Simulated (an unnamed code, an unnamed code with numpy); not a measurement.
# Band extrema and thermoelectric coefficients of AlGa3P4 (ordered alloy, x = 0.75, cubic ordering, run in its primitive cell, cell built by hand), part 2 of 3

Wanted: the gap, valleys, effective masses and constant-relaxation-time transport of AlGa3P4 (ordered alloy, x = 0.75, cubic ordering, run in its primitive cell, cell built by hand).

unnamed code; DFT r2SCAN, scalar-relativistic, plane waves, PAW; PAW set soft_1.

So far. Step 2 (A first look on a coarse mesh): The cell starts near rest (0.3 GPa), and the mesh shows a gap of 1.94 eV. The relaxed cell has a = 5.459 Å (conventional setting).

The structure was built from a prototype and need not be the compound's stable phase.

**5. Band mesh and path**

A mesh of 8×8×8 points at fixed density shows where the extrema lie and feeds the interpolation.

Contents of input.yaml:

```yaml
crystal:
  lattice:
    - [5.4594223085, 0.0, 0.0]
    - [0.0, 5.4594223085, 0.0]
    - [0.0, 0.0, 5.4594223085]
  atoms:
    - { symbol: Ga, position: [0.0, 0.0, 0.5] }
    - { symbol: Ga, position: [0.0, 0.5, 0.0] }
    - { symbol: Ga, position: [0.5, 0.0, 0.0] }
    - { symbol: Al, position: [0.5, 0.5, 0.5] }
    - { symbol: P, position: [0.2500176304, 0.2500176304, 0.7499823696] }
    - { symbol: P, position: [0.2500176304, 0.7499823696, 0.2500176304] }
    - { symbol: P, position: [0.7499823696, 0.2500176304, 0.2500176304] }
    - { symbol: P, position: [0.7499823696, 0.7499823696, 0.7499823696] }
kpoints:
  mp_grid: { grid: [4, 4, 4] }
  band_path:
    path:
      - [[0.0, 0.0, 0.0], [0.0, 0.5, 0.0], [0.5, 0.5, 0.0], [0.0, 0.0, 0.0], [0.5, 0.5, 0.5], [0.0, 0.5, 0.0]]
      - [[0.5, 0.5, 0.5], [0.5, 0.5, 0.0]]
    npoints: 8
hamiltonian:
  xc: r2scan
  pseudopotentials: { kind: paw, paw: { folder: soft_1 } }
scf:
  occupations: { method: gaussian, width: 0.01 }
  n_extra_bands: 14
output:
  eigenvalues: true
  boltztrap: { nscf_kmesh: [8, 8, 8] }
checkpoint:
  read: start.run
  write: ck
  compress: false
  write_wavefunctions: false
  write_every: 100000
```

Launch:

```sh
$ dft run input.yaml --threads 4 --pin off --max-ram 9216MiB --backend cpu --events-out ev --progress --plain --runs-dir out
```

Numbers of over 12 decimals in the logs are rounded to 6 here.

What it wrote:

```text
[...]
Crystal: 8 atoms, lattice volume = 162.720 Å³
Basis set: ecut = 500 eV, 4139 PW (Γ), exchange–correlation on 160×160×160 points (64 copies of the dense FFT grid, shifted against one another)
Bands: 45, of which v1, the nominal top of the filled ones, is band 31 counted from 1 (30 counted from 0)
Symmetry: 24 space group operations
[...]
k-points: 10 of 64 (time reversal used)
[...]
Stability of the state it starts from, as read at its close in the unpolarized treatment: not read negative (Ritz values of 1 − χ₀K, real part plus size of imaginary part, from 0.88 to 1.0, by its mixing steps under the symmetry group of the SCF that read it)
[...]
SCF iter   3: F=-14952.516168 eV  HF=-14952.516168 eV  |F-HF|=8.91e-10  |Δ(HF+E_count)|=  8.84e-10  Δρ=8.58e-7  dr2=1.29e-9  dr2_τ=4.20e-11  ethr=5.79e-12  ⟨swp⟩=1.4  Hψ=1157  notcnv=0
SCF 1 converged in 3 iterations: F = -14952.516168 eV  dr2 = 1.29e-9
[...]
NSCF: frozen V_eff on 50 k-points
[...]
SCF converged after 3 iterations
Free energy (F): -14952.516168 eV
[...]
Internal energy: -14952.516168 eV  (E = F + TS)
E sigma→0 (E₀):  -14952.516168 eV
Fermi energy:    7.293307 eV
[...]
--- Band table (eV; the first three rows and the last of 10) ---
  k-point 0: bands = [... 27 lower, 3.7114, 6.3220, 6.3220, 6.3220, 8.2646, 8.2646, 8.2646, 8.3448, ... 10 higher]
  k-point 1: bands = [... 27 lower, 3.9591, 4.9542, 5.7129, 5.7129, 8.3070, 9.1625, 9.3809, 9.3809, ... 10 higher]
  k-point 2: bands = [... 27 lower, 4.6239, 4.6239, 4.7685, 4.7685, 8.8698, 9.0401, 10.4595, 10.5520, ... 10 higher]
  k-point 9: bands = [... 27 lower, 5.2639, 5.3141, 5.3141, 5.3141, 8.4226, 8.4226, 8.4226, 9.5194, ... 10 higher]
```

Wall time 32 s (4 threads of AMD EPYC (Zen 3), shared host); peak memory 0.82 GiB; 2 min of CPU time.

The electronic bands at the labelled points (eV, zero at the Fermi level of the run; v1 is the highest filled band, c1 the lowest empty one):

| point | v4 | v3 | v2 | v1 | c1 | c2 | c3 | c4 |
| --- | --- | --- | --- | --- | --- | --- | --- | --- |
| Γ | -3.58 | -0.97 | -0.97 | -0.97 | 0.97 | 0.97 | 0.97 | 1.05 |
| halfway | -3.33 | -2.34 | -1.58 | -1.58 | 1.01 | 1.87 | 2.09 | 2.09 |
| X | -2.67 | -2.67 | -2.52 | -2.52 | 1.58 | 1.75 | 3.17 | 3.26 |
| halfway | -3.23 | -3.20 | -2.21 | -2.13 | 2.60 | 2.80 | 3.04 | 3.22 |
| M | -2.15 | -2.12 | -2.12 | -2.06 | 2.53 | 2.68 | 2.68 | 2.99 |
| halfway | -3.36 | -3.16 | -2.25 | -1.21 | 1.55 | 2.14 | 2.26 | 2.73 |
| Γ | -3.58 | -0.97 | -0.97 | -0.97 | 0.97 | 0.97 | 0.97 | 1.05 |
| halfway | -2.95 | -2.93 | -1.59 | -1.59 | 1.77 | 1.77 | 1.77 | 2.27 |
| R | -2.03 | -1.98 | -1.98 | -1.98 | 1.13 | 1.13 | 1.13 | 2.23 |
| halfway | -2.57 | -2.50 | -2.39 | -2.28 | 2.14 | 2.36 | 2.86 | 3.33 |
| X | -2.67 | -2.67 | -2.52 | -2.52 | 1.58 | 1.75 | 3.17 | 3.26 |
| jump to R | -2.03 | -1.98 | -1.98 | -1.98 | 1.13 | 1.13 | 1.13 | 2.23 |
| halfway | -2.09 | -2.08 | -2.08 | -2.02 | 2.06 | 2.13 | 2.13 | 2.92 |
| M | -2.15 | -2.12 | -2.12 | -2.06 | 2.53 | 2.68 | 2.68 | 2.99 |

The path shows an indirect gap of 1.88 eV (valence top at Γ, conduction bottom between Γ and X). The least direct gap is 1.94 eV.

**6. Search between mesh points**

An extremum need not lie on a mesh point. Small steps around each candidate give slope and curvature, and a Newton step moves towards the true extremum.

input.yaml, the sections that differ from step 5:

```yaml
kpoints:
  mp_grid: { grid: [4, 4, 4] }
output:
  eigenvalues: true
  eigenstates:
    kpoints:
      - [0.0, 0.0, 0.125]
      - [0.0625, 0.0, 0.125]
      - [0.0, 0.0625, 0.125]
      - [0.0, 0.0, 0.1875]
      - [0.044194174, 0.044194174, 0.125]
      - [0.044194174, -0.044194174, 0.125]
      - [0.044194174, 0.0, 0.169194174]
      - [0.044194174, 0.0, 0.080805826]
      - [0.0, 0.044194174, 0.169194174]
      - [0.0, 0.044194174, 0.080805826]
      - [-0.0625, 0.0, 0.125]
      - [0.0, -0.0625, 0.125]
      - [0.0, 0.0, 0.0625]
      - [-0.044194174, -0.044194174, 0.125]
      - [-0.044194174, 0.044194174, 0.125]
      - [-0.044194174, 0.0, 0.080805826]
      - [-0.044194174, 0.0, 0.169194174]
      - [0.0, -0.044194174, 0.080805826]
      - [0.0, -0.044194174, 0.169194174]
# crystal, hamiltonian, scf, checkpoint: as in step 5
```

What it wrote:

```text
[...]
Crystal: 8 atoms, lattice volume = 162.720 Å³
Basis set: ecut = 500 eV, 4139 PW (Γ), exchange–correlation on 160×160×160 points (64 copies of the dense FFT grid, shifted against one another)
Bands: 45, of which v1, the nominal top of the filled ones, is band 31 counted from 1 (30 counted from 0)
Symmetry: 24 space group operations
[...]
k-points: 10 of 64 (time reversal used)
[...]
SCF iter   3: F=-14952.516168 eV  HF=-14952.516168 eV  |F-HF|=8.91e-10  |Δ(HF+E_count)|=  8.84e-10  Δρ=8.58e-7  dr2=1.29e-9  dr2_τ=4.20e-11  ethr=5.79e-12  ⟨swp⟩=1.4  Hψ=1157  notcnv=0
SCF 1 converged in 3 iterations: F = -14952.516168 eV  dr2 = 1.29e-9
[...]
SCF converged after 3 iterations
Free energy (F): -14952.516168 eV
[...]
Internal energy: -14952.516168 eV  (E = F + TS)
E sigma→0 (E₀):  -14952.516168 eV
Fermi energy:    7.293307 eV
[...]
--- Band table (eV; the first three rows and the last of 10) ---
  k-point 0: bands = [... 27 lower, 3.7114, 6.3220, 6.3220, 6.3220, 8.2646, 8.2646, 8.2646, 8.3448, ... 10 higher]
  k-point 1: bands = [... 27 lower, 3.9591, 4.9542, 5.7129, 5.7129, 8.3070, 9.1625, 9.3809, 9.3809, ... 10 higher]
  k-point 2: bands = [... 27 lower, 4.6239, 4.6239, 4.7685, 4.7685, 8.8698, 9.0401, 10.4595, 10.5520, ... 10 higher]
  k-point 9: bands = [... 27 lower, 5.2639, 5.3141, 5.3141, 5.3141, 8.4226, 8.4226, 8.4226, 9.5194, ... 10 higher]
```

Run time: 14 s. Hardware: 4 threads; peak memory 0.74 GiB; 52 s of CPU time.

**7. Search between mesh points**

input.yaml, the sections that differ from step 6:

```yaml
output:
  eigenvalues: true
  eigenstates:
    kpoints:
      - [0.0, 0.0, 0.116067372]
      - [0.020833333, 0.0, 0.116067372]
      - [0.0, 0.020833333, 0.116067372]
      - [0.0, 0.0, 0.136900706]
      - [0.014731391, 0.014731391, 0.116067372]
      - [0.014731391, -0.014731391, 0.116067372]
      - [0.014731391, 0.0, 0.130798764]
      - [0.014731391, 0.0, 0.101335981]
      - [0.0, 0.014731391, 0.130798764]
      - [0.0, 0.014731391, 0.101335981]
      - [-0.020833333, 0.0, 0.116067372]
      - [0.0, -0.020833333, 0.116067372]
      - [0.0, 0.0, 0.095234039]
      - [-0.014731391, -0.014731391, 0.116067372]
      - [-0.014731391, 0.014731391, 0.116067372]
      - [-0.014731391, 0.0, 0.101335981]
      - [-0.014731391, 0.0, 0.130798764]
      - [0.0, -0.014731391, 0.101335981]
      - [0.0, -0.014731391, 0.130798764]
# crystal, kpoints, hamiltonian, scf, checkpoint: as in step 6
```

What it wrote:

```text
[...]
Crystal: 8 atoms, lattice volume = 162.720 Å³
Basis set: ecut = 500 eV, 4139 PW (Γ), exchange–correlation on 160×160×160 points (64 copies of the dense FFT grid, shifted against one another)
Bands: 45, of which v1, the nominal top of the filled ones, is band 31 counted from 1 (30 counted from 0)
Symmetry: 24 space group operations
[...]
k-points: 10 of 64 (time reversal used)
[...]
--- Band table (eV; the first three rows and the last of 10) ---
  k-point 0: bands = [... 27 lower, 3.7114, 6.3220, 6.3220, 6.3220, 8.2646, 8.2646, 8.2646, 8.3448, ... 10 higher]
  k-point 1: bands = [... 27 lower, 3.9591, 4.9542, 5.7129, 5.7129, 8.3070, 9.1625, 9.3809, 9.3809, ... 10 higher]
  k-point 2: bands = [... 27 lower, 4.6239, 4.6239, 4.7685, 4.7685, 8.8698, 9.0401, 10.4595, 10.5520, ... 10 higher]
  k-point 9: bands = [... 27 lower, 5.2639, 5.3141, 5.3141, 5.3141, 8.4226, 8.4226, 8.4226, 9.5194, ... 10 higher]
[key lines of the parts left out:]
SCF converged after 3 iterations
Free energy (F): -14952.516168 eV
Fermi energy:    7.293307 eV
```

Wall time 15 s (4 threads); peak memory 0.73 GiB; 56 s of CPU time.

**8. Effective masses**

Central differences along 13 directions give the curvature at each extremum. Two step lengths are used, which the caption names.

input.yaml, the sections that differ from step 7:

```yaml
output:
  eigenvalues: true
  eigenstates:
    kpoints:
      - [0.0, 0.0, 0.11619003]
      - [0.006951152, 0.0, 0.11619003]
      - [0.0, 0.006951152, 0.11619003]
      - [0.0, 0.0, 0.123141182]
      - [0.004915207, 0.004915207, 0.11619003]
      - [0.004915207, -0.004915207, 0.11619003]
      - [0.004915207, 0.0, 0.121105236]
      - [0.004915207, 0.0, 0.111274823]
      [... 151 more points cut here ...]
# crystal, kpoints, hamiltonian, scf, checkpoint: as in step 7
```

What it wrote:

```text
[...]
Crystal: 8 atoms, lattice volume = 162.720 Å³
Basis set: ecut = 500 eV, 4139 PW (Γ), exchange–correlation on 160×160×160 points (64 copies of the dense FFT grid, shifted against one another)
Bands: 45, of which v1, the nominal top of the filled ones, is band 31 counted from 1 (30 counted from 0)
Symmetry: 24 space group operations
[...]
k-points: 10 of 64 (time reversal used)
[...]
SCF iter   3: F=-14952.516168 eV  HF=-14952.516168 eV  |F-HF|=8.91e-10  |Δ(HF+E_count)|=  8.84e-10  Δρ=8.58e-7  dr2=1.29e-9  dr2_τ=4.20e-11  ethr=5.79e-12  ⟨swp⟩=1.4  Hψ=1157  notcnv=0
SCF 1 converged in 3 iterations: F = -14952.516168 eV  dr2 = 1.29e-9
[...]
SCF converged after 3 iterations
Free energy (F): -14952.516168 eV
[...]
Internal energy: -14952.516168 eV  (E = F + TS)
E sigma→0 (E₀):  -14952.516168 eV
Fermi energy:    7.293307 eV
[...]
--- Band table (eV; the first three rows and the last of 10) ---
  k-point 0: bands = [... 27 lower, 3.7114, 6.3220, 6.3220, 6.3220, 8.2646, 8.2646, 8.2646, 8.3448, ... 10 higher]
  k-point 1: bands = [... 27 lower, 3.9591, 4.9542, 5.7129, 5.7129, 8.3070, 9.1625, 9.3809, 9.3809, ... 10 higher]
  k-point 2: bands = [... 27 lower, 4.6239, 4.6239, 4.7685, 4.7685, 8.8698, 9.0401, 10.4595, 10.5520, ... 10 higher]
  k-point 9: bands = [... 27 lower, 5.2639, 5.3141, 5.3141, 5.3141, 8.4226, 8.4226, 8.4226, 9.5194, ... 10 higher]
```

It took 66 s on 4 threads; peak memory 1.2 GiB.

This step gave:

* gap: 1.884 eV
* least direct gap at the extrema: 1.943 eV

Principal masses from central differences at 0.008 and 0.03 1/Å; none where several bands meet, where no mass tensor could be fitted or where the gap at the point is too small for a parabola. Band extrema:

| band | point | k1 | k2 | k3 | valleys in the zone | degeneracy | E - E_VBM (eV) | direct gap there (eV) | m1 (m_e) | m2 (m_e) | m3 (m_e) | DOS mass of one valley (m_e) | conductivity mass (m_e) | non-parabolicity (1/eV) |
| --- | --- | --- | --- | --- | --- | --- | --- | --- | --- | --- | --- | --- | --- | --- |
| conduction | Γ-X 0.23 | 0 | 0 | 0.1162 | 6 | 1 | 1.884 | 2.039 | 0.244 | 0.244 | 0.835 | 0.368 | 0.319 | - |
| conduction | R | -0.5 | -0.5 | -0.5 | 1 | 3 | 2.101 | 3.108 | - | - | - | - | - | - |
| valence | Γ | 0 | 0 | 0 | 1 | 3 | 0 | 1.943 | - | - | - | - | - | - |

Cartesian directions of the cell. Directional masses, by row:

| band | point | branch from the edge | offset from the edge (eV) | m along 100 (m_e) | m along 010 (m_e) | m along 001 (m_e) | m along 110 (m_e) | m along 101 (m_e) | m along 011 (m_e) | m along 111 (m_e) |
| --- | --- | --- | --- | --- | --- | --- | --- | --- | --- | --- |
| conduction | Γ-X 0.23 | 1 | 0 | 0.244 | 0.244 | 0.837 | 0.244 | 0.377 | 0.377 | 0.319 |
| conduction | R | 1 | 0 | 0.209 | 0.209 | 0.209 | 0.373 | 0.373 | 0.373 | 0.507 |
| conduction | R | 2 | 0 | 0.197 | 0.197 | 0.197 | 0.197 | 0.197 | 0.197 | 0.155 |
| conduction | R | 3 | 0 | 0.197 | 0.197 | 0.197 | 0.139 | 0.139 | 0.139 | 0.155 |
| valence | Γ | 1 | 0 | 0.425 | 0.425 | 0.425 | 3.51 | 3.51 | 3.51 | 1.02 |
| valence | Γ | 2 | 0 | 0.425 | 0.425 | 0.425 | 0.424 | 0.424 | 0.424 | 1.02 |
| valence | Γ | 3 | 0 | 0.149 | 0.149 | 0.149 | 0.114 | 0.114 | 0.114 | 0.106 |

The band alignment (eV, zero at the valence-band maximum):

|  | energy (eV) |
| --- | --- |
| conduction Γ-X 0.23 | 1.88 |
| conduction R | 2.10 |
| conduction R | 2.10 |
| conduction R | 2.10 |
| valence Γ | 0.00 |
| valence Γ | 0.00 |
| valence Γ | 0.00 |

The refined gap is 1.884 eV, 58 meV under the value on the ground-state mesh, which misses an extremum. The valence top is threefold here, which spin–orbit coupling would split.

**9. Transport from the interpolated bands**

Boltzmann transport with one relaxation time: doping only moves the chemical potential, and τ drops out of the Seebeck and Hall coefficients.

This step: DFT r2SCAN, scalar-relativistic, plane waves, PAW; PAW set soft_1 (unnamed code with numpy post-processing).

Numbers from this step:

```
hole density-of-states mass at 300 K     : 1.13 m_e, all valleys
electron density-of-states mass at 300 K : 1.46 m_e, all valleys; rough where light
gap used                                 : 1.884 eV
```

(Continued in part 3 of 3.)

[Launcher and loader lines and one remark on files are left out of these logs.]

[Logs are printed without paths, hosts, clocks, repeated set-up lines and the standing remarks that a program may print on its own settings, such as how far it seeks lower states.]

[Hosts, paths, dates, database ids (printed as entryN), source tags and the programs' standing remarks are cut or masked in the printed files.]
